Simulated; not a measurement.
# Au(110) + 3 layers Ag(110) / 4.0 Å vacuum / Au(110) under bias

Aim: the current through Au(110) + 3 layers Ag(110) / 4.0 Å vacuum / Au(110) against voltage, with the density solved under bias.

Main program and level: unnamed code; plane-wave DFT, PBE, PAW files; density and current solved under bias between two reservoirs (Landauer), atoms on ideal sites.

### 1. The starting structure

The cell holds 37 atoms: 34 Au and 3 Ag. Cell: a = 2.884 Å, b = 4.078 Å, c = 68.487 Å, α = 90.0°, β = 90.0°, γ = 90.0°. It derives from Au and Ag. Regions: left lead, 20 atoms (17 Au and 3 Ag); right lead, 17 atoms (17 Au). Vacuum lies along c.

### 2. Under bias

The density is solved on a 7×5 mesh with one point along the slab's normal, since vacuum closes the cell; the transmission takes a finer 14×10 mesh, because tunnelling weighs small parts of the zone. The current is taken at 300 K, and the energy step of 0.036 eV resolves that Fermi function; the density is filled with the wider smearing of 0.1 eV, which the coarser mesh needs. The outer part of each lead acts as a reservoir. Both signs of the bias are run because the two electrodes differ.

Input file input.yaml:

```yaml
crystal:
  lattice:
    - [2.8837582304, 0.0, 0.0]
    - [0.0, 4.07825, 0.0]
    - [0.0, 0.0, 68.486890773]
  atoms:
    - { symbol: Au, position: [0.0, 0.0, 0.1022093414] }
    - { symbol: Au, position: [0.5, 0.5, 0.1232627006] }
    - { symbol: Au, position: [0.0, 0.0, 0.1443160599] }
    - { symbol: Au, position: [0.5, 0.5, 0.1653694191] }
    - { symbol: Au, position: [0.0, 0.0, 0.1864227784] }
    - { symbol: Au, position: [0.5, 0.5, 0.2074761376] }
    - { symbol: Au, position: [0.0, 0.0, 0.2285294969] }
    - { symbol: Au, position: [0.5, 0.5, 0.2495828561] }
    - { symbol: Au, position: [0.0, 0.0, 0.2706362154] }
    - { symbol: Au, position: [0.5, 0.5, 0.2916895746] }
    - { symbol: Au, position: [0.0, 0.0, 0.3127429339] }
    - { symbol: Au, position: [0.5, 0.5, 0.3337962931] }
    - { symbol: Au, position: [0.0, 0.0, 0.3548496524] }
    - { symbol: Au, position: [0.5, 0.5, 0.3759030116] }
    - { symbol: Au, position: [0.0, 0.0, 0.3969563709] }
    - { symbol: Au, position: [0.5, 0.5, 0.4180097301] }
    - { symbol: Au, position: [0.0, 0.0, 0.4390630894] }
    - { symbol: Ag, position: [0.5, 0.5, 0.4601781297] }
    - { symbol: Ag, position: [0.0, 0.0, 0.4813548512] }
    - { symbol: Ag, position: [0.5, 0.5, 0.5025315727] }
    - { symbol: Au, position: [0.5, 0.5, 0.5609369106] }
    - { symbol: Au, position: [0.0, 0.0, 0.5819902699] }
    - { symbol: Au, position: [0.5, 0.5, 0.6030436291] }
    - { symbol: Au, position: [0.0, 0.0, 0.6240969884] }
    - { symbol: Au, position: [0.5, 0.5, 0.6451503476] }
    - { symbol: Au, position: [0.0, 0.0, 0.6662037069] }
    - { symbol: Au, position: [0.5, 0.5, 0.6872570661] }
    - { symbol: Au, position: [0.0, 0.0, 0.7083104254] }
    - { symbol: Au, position: [0.5, 0.5, 0.7293637846] }
    - { symbol: Au, position: [0.0, 0.0, 0.7504171439] }
    - { symbol: Au, position: [0.5, 0.5, 0.7714705031] }
    - { symbol: Au, position: [0.0, 0.0, 0.7925238624] }
    - { symbol: Au, position: [0.5, 0.5, 0.8135772216] }
    - { symbol: Au, position: [0.0, 0.0, 0.8346305809] }
    - { symbol: Au, position: [0.5, 0.5, 0.8556839401] }
    - { symbol: Au, position: [0.0, 0.0, 0.8767372994] }
    - { symbol: Au, position: [0.5, 0.5, 0.8977906586] }
kpoints:
  mp_grid: { grid: [7, 5, 1] }
hamiltonian:
  xc: pbe
scf:
  occupations: { method: fermi_dirac, width: 0.1 }
  max_iter: 80
output:
  current_voltage:
    leads: [[7, 9], [27, 29]]
    bias: [0.5, -0.5, 1.0, -1.0]
    kmesh: [14, 10]
    de: 0.036
    electrode_ends: [19, 20]
  write_potential: true
  write_density: true
  volumetric_format: npy
  elf: true
```

The run is started by

```sh
$ dft run input.yaml --threads 4 --pin off --max-ram 15360MiB --backend cpu --events-out ev --progress --plain --runs-dir out
```

Numbers of over 12 decimals in the logs are rounded to 6 here.

Output:

```text
Engine: dft, aarch64-unknown-linux-gnu
Pseudopotentials: kind: paw
Pseudopotential: Au, paw, valence charge 19, recommended cutoff 420 eV (normal), Au.paw
Pseudopotential: Ag, paw, valence charge 19, recommended cutoff 420 eV (normal), Ag.paw
Functional definition: PBE
  parameter kappa = 0.804
  parameter beta = 0.066725
  exchange = pbe_x(kappa = kappa, mu = beta*pi^2/3)
  correlation = pbe_c(beta = beta)
Crystal: 37 atoms, lattice volume = 805.453 Å³
Basis set: ecut = 420 eV, 15753 PW (Γ)
Bands: 422, of which v1, the nominal top of the filled ones, is band 352 counted from 1 (351 counted from 0)
Symmetry: 4 space group operations
Space group: Pmm2 (ITA 25), of the structure as read, at distance tolerance 9.3e-5 Å
k-points: 12 of 35
Non-local potential: Au, projectors of the file, l = 0: 3, l = 1: 2, l = 2: 2, l = 3: 1
Non-local potential: Ag, projectors of the file, l = 0: 3, l = 1: 2, l = 2: 2, l = 3: 1
PAW form: soft (Blöchl's): semilocal exchange-correlation on the pseudo side does not see the compensation charge
PAW one-centre angular grid: Au, 590 points (default); XC on 64 Gauss nodes
PAW one-centre angular grid: Ag, 590 points (default); XC on 64 Gauss nodes
Initial density: superposition of atomic densities (neutral atoms: chi_scale 0, normalization atom), corrected by the library's trained network
Initial wavefunctions: pseudopotential atomic-orbital guess
Functional: x = pbe(κ = 0.804, μ = 0.219515), c = pbe(β = 0.066725)
SCF iter   1: F=—  HF=-469845.980574 eV  |F-HF|=—  |Δ(HF+E_count)|=         —  Δρ=3.79e-3  dr2=9.96e0  ethr=1.77e-3  ⟨swp⟩=6.1  Hψ=18702  notcnv=0  defer=333
preconditioner: auto → LDOS  [metal: Δε(μ)=0.024 eV  Ē_g=10.033 eV  σ=0.100 eV  W_gap=0.06  n_scr=218 (ndim 8)  ℏωp=26.4 eV  f_vac=0.201  D(μ)=9.54/eV (n_scr^D=30)  β→1.0]
SCF iter   2: F=—  HF=-469845.831073 eV  |F-HF|=—  |Δ(HF+E_count)|=   1.50e-1  Δρ=1.40e-3  dr2=1.13e-1  ethr=1.42e-3  ⟨swp⟩=1.2  Hψ=5838  notcnv=0  defer=459
SCF iter   3: F=—  HF=-469845.827985 eV  |F-HF|=—  |Δ(HF+E_count)|=   3.09e-3  Δρ=6.89e-4  dr2=1.30e-2  ethr=1.61e-5  ⟨swp⟩=2.2  Hψ=6965  notcnv=0  defer=480
SCF iter   4: F=—  HF=-469845.826065 eV  |F-HF|=—  |Δ(HF+E_count)|=   1.92e-3  Δρ=2.16e-4  dr2=6.68e-4  ethr=1.84e-6  ⟨swp⟩=2.8  Hψ=8156  notcnv=0  defer=480
SCF iter   5: F=—  HF=-469845.825930 eV  |F-HF|=—  |Δ(HF+E_count)|=   1.35e-4  Δρ=4.29e-5  dr2=2.51e-5  ethr=9.50e-8  ⟨swp⟩=2.6  Hψ=8148  notcnv=0  defer=480
SCF iter   6: F=—  HF=-469845.826229 eV  |F-HF|=—  |Δ(HF+E_count)|=   2.98e-4  Δρ=1.54e-5  dr2=3.55e-6  ethr=3.56e-9  ⟨swp⟩=2.8  Hψ=8619  notcnv=0  defer=478
SCF iter   7: F=—  HF=-469845.826229 eV  |F-HF|=—  |Δ(HF+E_count)|=   1.09e-7  Δρ=4.18e-6  dr2=4.18e-7  ethr=5.06e-10  ⟨swp⟩=2.6  Hψ=7536  notcnv=0  defer=478
SCF iter   8: F=-469845.826229 eV  HF=-469845.826229 eV  |F-HF|=9.43e-9  |Δ(HF+E_count)|=   1.11e-7  Δρ=1.66e-6  dr2=4.50e-8  ethr=1.42e-11  ⟨swp⟩=13.8  Hψ=23813  notcnv=0
SCF 1 converged in 8 iterations: F = -469845.826229 eV  dr2 = 4.50e-8
  greatest PAW one-centre occupation: 1.000 electrons in one spin orbital (limit 2), on the Ag atom at site 18 (counted from 0), in its partial waves of l = 0
bias +0 V, iteration  1: dr2 1.41e-1 eV, mean Fermi level 14.8858 eV
bias +0 V, iteration  2: dr2 8.13e-3 eV, mean Fermi level 14.8834 eV
bias +0 V, iteration  3: dr2 7.28e-4 eV, mean Fermi level 14.8857 eV
bias +0 V, iteration  4: dr2 3.53e-5 eV, mean Fermi level 14.8858 eV
bias +0 V, iteration  5: dr2 4.13e-6 eV, mean Fermi level 14.8860 eV
bias +0 V, iteration  6: dr2 6.80e-8 eV, mean Fermi level 14.8861 eV
bias +0.5 V, iteration  1: dr2 6.72e1 eV, mean Fermi level 14.8645 eV
bias +0.5 V, iteration  2: dr2 9.34e0 eV, mean Fermi level 14.8641 eV
bias +0.5 V, iteration  3: dr2 1.40e-1 eV, mean Fermi level 14.8708 eV
bias +0.5 V, iteration  4: dr2 1.71e-3 eV, mean Fermi level 14.8703 eV
bias +0.5 V, iteration  5: dr2 7.54e-5 eV, mean Fermi level 14.8703 eV
bias +0.5 V, iteration  6: dr2 1.87e-5 eV, mean Fermi level 14.8704 eV
bias +0.5 V, iteration  7: dr2 1.45e-6 eV, mean Fermi level 14.8704 eV
bias +0.5 V, iteration  8: dr2 5.93e-7 eV, mean Fermi level 14.8704 eV
bias +0.5 V, iteration  9: dr2 1.86e-7 eV, mean Fermi level 14.8704 eV
bias +0.5 V, iteration 10: dr2 3.62e-9 eV, mean Fermi level 14.8704 eV
bias -0.5 V, iteration  1: dr2 2.16e-2 eV, mean Fermi level 14.8990 eV
bias -0.5 V, iteration  2: dr2 3.19e-3 eV, mean Fermi level 14.8977 eV
bias -0.5 V, iteration  3: dr2 7.45e-5 eV, mean Fermi level 14.8979 eV
bias -0.5 V, iteration  4: dr2 7.52e-5 eV, mean Fermi level 14.8982 eV
bias -0.5 V, iteration  5: dr2 1.55e-6 eV, mean Fermi level 14.8980 eV
bias -0.5 V, iteration  6: dr2 3.15e-7 eV, mean Fermi level 14.8980 eV
bias -0.5 V, iteration  7: dr2 1.35e-8 eV, mean Fermi level 14.8980 eV
bias +1 V, iteration  1: dr2 1.28e-1 eV, mean Fermi level 14.8530 eV
bias +1 V, iteration  2: dr2 2.07e-2 eV, mean Fermi level 14.8534 eV
bias +1 V, iteration  3: dr2 5.36e-4 eV, mean Fermi level 14.8536 eV
bias +1 V, iteration  4: dr2 4.81e-4 eV, mean Fermi level 14.8552 eV
bias +1 V, iteration  5: dr2 1.76e-5 eV, mean Fermi level 14.8542 eV
bias +1 V, iteration  6: dr2 2.88e-6 eV, mean Fermi level 14.8543 eV
bias +1 V, iteration  7: dr2 3.03e-7 eV, mean Fermi level 14.8542 eV
bias +1 V, iteration  8: dr2 6.52e-8 eV, mean Fermi level 14.8542 eV
bias -1 V, iteration  1: dr2 2.57e-1 eV, mean Fermi level 14.9101 eV
bias -1 V, iteration  2: dr2 4.22e-2 eV, mean Fermi level 14.9070 eV
bias -1 V, iteration  3: dr2 1.03e-3 eV, mean Fermi level 14.9070 eV
bias -1 V, iteration  4: dr2 1.15e-3 eV, mean Fermi level 14.9086 eV
bias -1 V, iteration  5: dr2 1.89e-5 eV, mean Fermi level 14.9076 eV
bias -1 V, iteration  6: dr2 4.26e-6 eV, mean Fermi level 14.9076 eV
bias -1 V, iteration  7: dr2 3.13e-7 eV, mean Fermi level 14.9075 eV
bias -1 V, iteration  8: dr2 4.17e-8 eV, mean Fermi level 14.9075 eV
transmission: 184 of 1824 steps passed
transmission: 365 of 1824 steps passed
[...]
transmission: 1920 of 1920 steps passed
WARN: The output density's exchange-correlation potential varies sharply where the density is thin. Do not read a vacuum level from v_tot or v_xc, or from such a field of the output density. On a cell that repeats whose density bears no net charge and no dipole along the vacuum's axis use v_es (v_loc + v_h of the components); under efield.dipole_correction with no amplitude use v_es + v_field, which holds any externa [...]
SCF converged after 8 iterations
Free energy (F): -469845.826229 eV
Harris-Foulkes:  -469845.826229 eV  (|F-HF|=9.43e-9)
Internal energy: -469845.517014 eV  (E = F + TS)
E sigma→0 (E₀):  -469845.671621 eV
Entropy (-TS):   -0.309215 eV (-8.357 meV/atom)
Fermi energy:    14.874297 eV
--- Per-component energies (eV) ---
  E_band       = -11550.568962
  E_kinetic    = 22157.803647
  E_local      = -1293717.937359  (includes V_loc(G=0)·N_el)
  E_nonlocal   = 2766.821348
  E_hartree    = 640419.946761
  E_xc         = -8308.985408
  E_vxc        = -10065.342536  (∫ρ·V_xc dr)
  E_paw        = -341737.677742  (= ΣΔE_a)
  E_vpaw       = -13531.785392  (= ΣTr[D̂ρ^β])
  E_aug_tail   = 0.051435  (compensation charges beyond the density's cutoff)
  E_ewald      = 508574.460306
  E_smearing   = -0.309215  (= −TS)
  E_closure    = -0.000000  (closes the sum)
  Σ components = -469845.826229   (vs F -469845.826229, Δ=0.00e0)
--- Band table (eV; the first three rows and the last of 12) ---
  k-point 0: bands = [... 348 lower, 13.2898, 13.5046, 13.8675, 14.1431, 14.5348, 14.8779, 15.2748, 15.7230, ... 66 higher]
  k-point 1: bands = [... 348 lower, 13.1887, 13.4184, 13.7903, 13.8946, 13.9655, 14.1431, 14.4424, 14.5894, ... 66 higher]
  k-point 2: bands = [... 348 lower, 13.0171, 13.0213, 13.0349, 13.1045, 13.1109, 13.1204, 13.1286, 13.1980, ... 66 higher]
  k-point 11: bands = [... 348 lower, 15.9716, 16.2460, 16.3372, 16.3982, 16.5724, 16.8687, 16.9202, 16.9896, ... 66 higher]
--- Current–voltage curve ---
  leads      : [7, 9] from 7.00 to 30.07 and [27, 29] from 38.42 to 61.49 Å, reservoirs outside 21.68 and 46.81
  electrodes : end at 34.42 and 38.42 Å
  density    : 441 bands, filled at a thermal energy of 1.000e-1 eV; current at 300 K
  bias (V)   current (A)   every other point   every other energy   edges, levels   drop (V)   electrons moved   misfit (meV)   iterations
        +0      0.0000e0            0.0000e0             0.0000e0        0.0000e0     +0.000            0.00e0           92.1   6
      +0.5     9.5134e-6           9.1651e-6            9.5146e-6      4.5183e-10     +0.419           1.20e-2           97.5   10
      -0.5    -9.9725e-6          -9.6939e-6           -9.9786e-6      2.6189e-10     -0.425          -1.18e-2           88.7   7
        +1     1.8564e-5           1.8301e-5            1.8563e-5      2.0928e-10     +0.848           2.42e-2          102.8   8
        -1    -1.9871e-5          -1.9491e-5           -1.9855e-5      3.4601e-10     -0.854          -2.35e-2           92.9   8
  At 0 V the conductance is 1.9843e-5 S, 1.6872e14 S/m².
```

Elapsed: 52 min, on 4 threads of Arm Neoverse V1, shared host; peak memory 8.8 GiB; 3.2 h of CPU time.

Reading the cycles: dr2 is the Hartree energy of the density residual (eV), the measure of convergence; HF is the Harris–Foulkes estimate of the energy, which meets the free energy F at convergence.

This step gave:

| Item | Value |
| --- | --- |
| free energy | -469845.8262 eV |
| energy at zero smearing | -469845.6716 eV |
| Fermi energy | 14.87 eV |
| conductance at 0 V | 1.69e14 S/m² |
| conductance at 0 V per cell | 0.2561 G₀ |
| current at 0.5 V | 9.51e-6 A |
| voltage drop at 0.5 V | 0.4192 V |
| current at -0.5 V | -9.97e-6 A |
| voltage drop at -0.5 V | -0.4248 V |
| current at 1 V | 1.86e-5 A |
| voltage drop at 1 V | 0.8479 V |
| current at -1 V | -1.99e-5 A |
| voltage drop at -1 V | -0.8539 V |
| cell area | 11.76 Å² |
| I/V at the lowest positive bias, per cell | 0.2456 G₀ |

Cell area 11.761 Å². Current through one cell, I against bias:

```
bias (V)  current through one cell, I (μA)
  -1.000                             -19.9
  -0.500                             -9.97
   0.000                                 0
   0.500                              9.51
   1.000                              18.6
```

Curves for up to five of the biases; the window between the two Fermi levels is ±V/2. Transmission per spin, zone mean against energy, zero at the mean Fermi level; read off at these points:

```
energy (eV)    0 V  0.5 V  -0.5 V    1 V   -1 V
     -0.792      -      -       -  0.189  0.180
     -0.684      -      -       -  0.187  0.199
     -0.576      -      -       -  0.205  0.190
     -0.468      -  0.208   0.222  0.210  0.211
     -0.324      -  0.220   0.236  0.207  0.215
     -0.216  0.240  0.211   0.248  0.228  0.234
     -0.108  0.252  0.203   0.264  0.230  0.251
      0.000  0.257  0.257   0.257  0.247  0.244
      0.108  0.271  0.265   0.272  0.222  0.278
      0.216  0.280  0.270   0.276  0.258  0.281
      0.324      -  0.285   0.291  0.273  0.290
      0.468      -  0.302   0.305  0.289  0.307
      0.576      -      -       -  0.297  0.322
      0.684      -      -       -  0.315  0.329
      0.792      -      -       -  0.317  0.339
```

Open channels of the leads at 0 V, zone mean against energy, zero at the Fermi level:

```
energy (eV)  channels left  channels right
     -0.288           1.29            1.29
     -0.252           1.36            1.36
     -0.216           1.36            1.36
     -0.180           1.38            1.38
     -0.144           1.39            1.39
     -0.108           1.42            1.42
     -0.072           1.42            1.42
     -0.036           1.42            1.42
      0.000           1.45            1.45
      0.036           1.42            1.42
      0.072           1.42            1.42
      0.108           1.42            1.42
      0.144           1.42            1.42
      0.180           1.44            1.44
      0.216           1.42            1.42
      0.252           1.44            1.41
      0.288           1.44            1.44
```

Hartree potential energy less that at 0 V, planar mean against z:

```
z (Å)  0.5 V (eV)  -0.5 V (eV)  1 V (eV)  -1 V (eV)
    0     -0.0157      0.00939   -0.0346     0.0144
    5       0.201       -0.204     0.398     -0.411
   10       0.230       -0.231     0.458     -0.466
   15       0.215       -0.218     0.429     -0.442
   20       0.200       -0.204     0.402     -0.411
   25       0.195       -0.199     0.396     -0.398
   30       0.193       -0.191     0.396     -0.380
   35       0.175       -0.154     0.362     -0.292
   40      -0.206        0.216    -0.413      0.440
   45      -0.220        0.222    -0.445      0.446
   50      -0.228        0.228    -0.462      0.456
   55      -0.248        0.243    -0.500      0.482
   60      -0.258        0.256    -0.519      0.510
   65      -0.169        0.161    -0.339      0.318
```

Electrostatic potential energy in the ca plane at fractional y = 0.500, with atoms of Au and Ag within 0.2 Å of it. With pseudopotentials it is smooth inside the atoms' cores, unlike the true potential.

Ten even steps from '0' (-35 eV) to '9' (19 eV), each cell a mean:
```
88999998889999988899999888999998899999999988
35799975357999743579997656899986568999999753
00489840004898400158985323689853236899998400
00279720002897200038984112589742125899997200
00379830003897300038984212589842125899997300
12689862126998621269996434799864357999998621
67899987678999876789998778999987789999999876
99999999999999999999999999999999999999999999
```
Columns run along c (16.0 Å, from fractional 0.33 to 0.57 of the cell; values clipped at the 3rd and 97th percentile), rows up along a (2.9 Å). Atoms in or near the plane, at fractional coordinates: Au at (0.33, 0.50), Au at (0.38, 0.50), Au at (0.42, 0.50), Ag at (0.46, 0.50), Ag at (0.50, 0.50), Au at (0.56, 0.50).

ELF in the ca plane at fractional y = 0.500, with atoms of Au and Ag within 0.2 Å of it. It is the smooth field of the valence electrons, not physical close to the nuclei.

Ten even steps from '0' (0.04) to '9' (0.81), each cell a mean:
```
22211122222111222221111111111111111100012222
54321234543212345432112443211124432100012345
76522256765212567642114676311246764100023567
87532357875323578753125898511258975200024678
87532357875223578753125787411257974200023578
65421245654212456542113565311135653100023466
33211123332111233321111222111112221100012333
22110112221101122211111111111111111100011222
```
Columns run along c (16.0 Å, from fractional 0.33 to 0.57 of the cell), rows up along a (2.9 Å). Atoms in or near the plane, at fractional coordinates: Au at (0.33, 0.50), Au at (0.38, 0.50), Au at (0.42, 0.50), Ag at (0.46, 0.50), Ag at (0.50, 0.50), Au at (0.56, 0.50).

Valence density in the ca plane at fractional y = 0.500, with atoms of Au and Ag within 0.2 Å of it. It is the smooth field of the valence electrons, not physical close to the nuclei.

Ten even steps from '0' (0 e/Å³) to '9' (18 e/Å³), each cell a mean:
```
00000000000000000000000000000000000000000000
10000000100000001000000010000000100000000001
43100013431000134300001353000013530000000134
75100015751000257410002795100027951000000257
64100014541000146410001574100015841000000146
21000001210000012100000121000001210000000012
00000000000000000000000000000000000000000000
00000000000000000000000000000000000000000000
```
Columns run along c (16.0 Å, from fractional 0.33 to 0.57 of the cell), rows up along a (2.9 Å). Atoms in or near the plane, at fractional coordinates: Au at (0.33, 0.50), Au at (0.38, 0.50), Au at (0.42, 0.50), Ag at (0.46, 0.50), Ag at (0.50, 0.50), Au at (0.56, 0.50).

The biased cycles converged, and the potential of a lead differs from one period to the next by at most 103 meV, more than the few hundredths of an eV wanted.

By hand: at 1 V the transmission averages 0.241 per spin between −V/2 and V/2, so I ≈ G0 T V = 7.748×10⁻⁵ S × 0.241 × 1 V = 1.9e-5 A, against 1.9e-5 A from the program's sum.

### 3. Differences of the sweep

This step: plane-wave DFT, PBE, PAW files; density and current solved under bias between two reservoirs (Landauer), differences of the sweep.

dI/dV by differences against bias:

```
bias (V)  dI/dV by differences (G0 a cell)
  -0.750                             0.255
  -0.250                             0.257
   0.250                             0.246
   0.750                             0.234
```

Rectification, by row:

```
|V| (V)  I(+V) / |I(-V)|
    0.5            0.954
      1           0.9342
```

### 4. Outcome

| Item | Value |
| --- | --- |
| conductance at 0 V | 1.7e14 S/m² |
| current density at -1 V | -1.69e14 A/m² |
| current density at -0.5 V | -8.48e13 A/m² |
| current density at 0.5 V | 8.09e13 A/m² |
| current density at 1 V | 1.58e14 A/m² |
| voltage drop at 1 V | 0.848 V |

The junction passes 1.6e14 A/m² at 1 V and has a conductance of 1.7e14 S/m² at 0 V. With 0.26 G0 per surface cell the junction lies between tunnelling and contact. 84.8 % of the bias falls between the cuts in the two leads at 1 V, the rest at the reservoirs. From 0.5 to 1 V in size, I/V changes by a factor of 0.98 on the positive branch (near linear) and 1.00 on the negative one (near linear). At ±1 V the two directions differ by 7.0 % (6.5 % on the half mesh), too little to show a rectification. The leads' potential fails to repeat by up to 103 meV, more than the few hundredths of an eV wanted. On every other k-point the current differs by up to 3.7 % (at 0.5 V), a sign, though no proof, that the mesh serves. Spin-orbit coupling is left out, which matters for Au.

[Logs are printed without paths, hosts, clocks, repeated set-up lines and the standing remarks that a program may print on its own settings, such as how far it seeks lower states.]

[Hosts, paths, dates, database ids (printed as entryN), source tags and the programs' standing remarks are cut or masked in the printed files.]
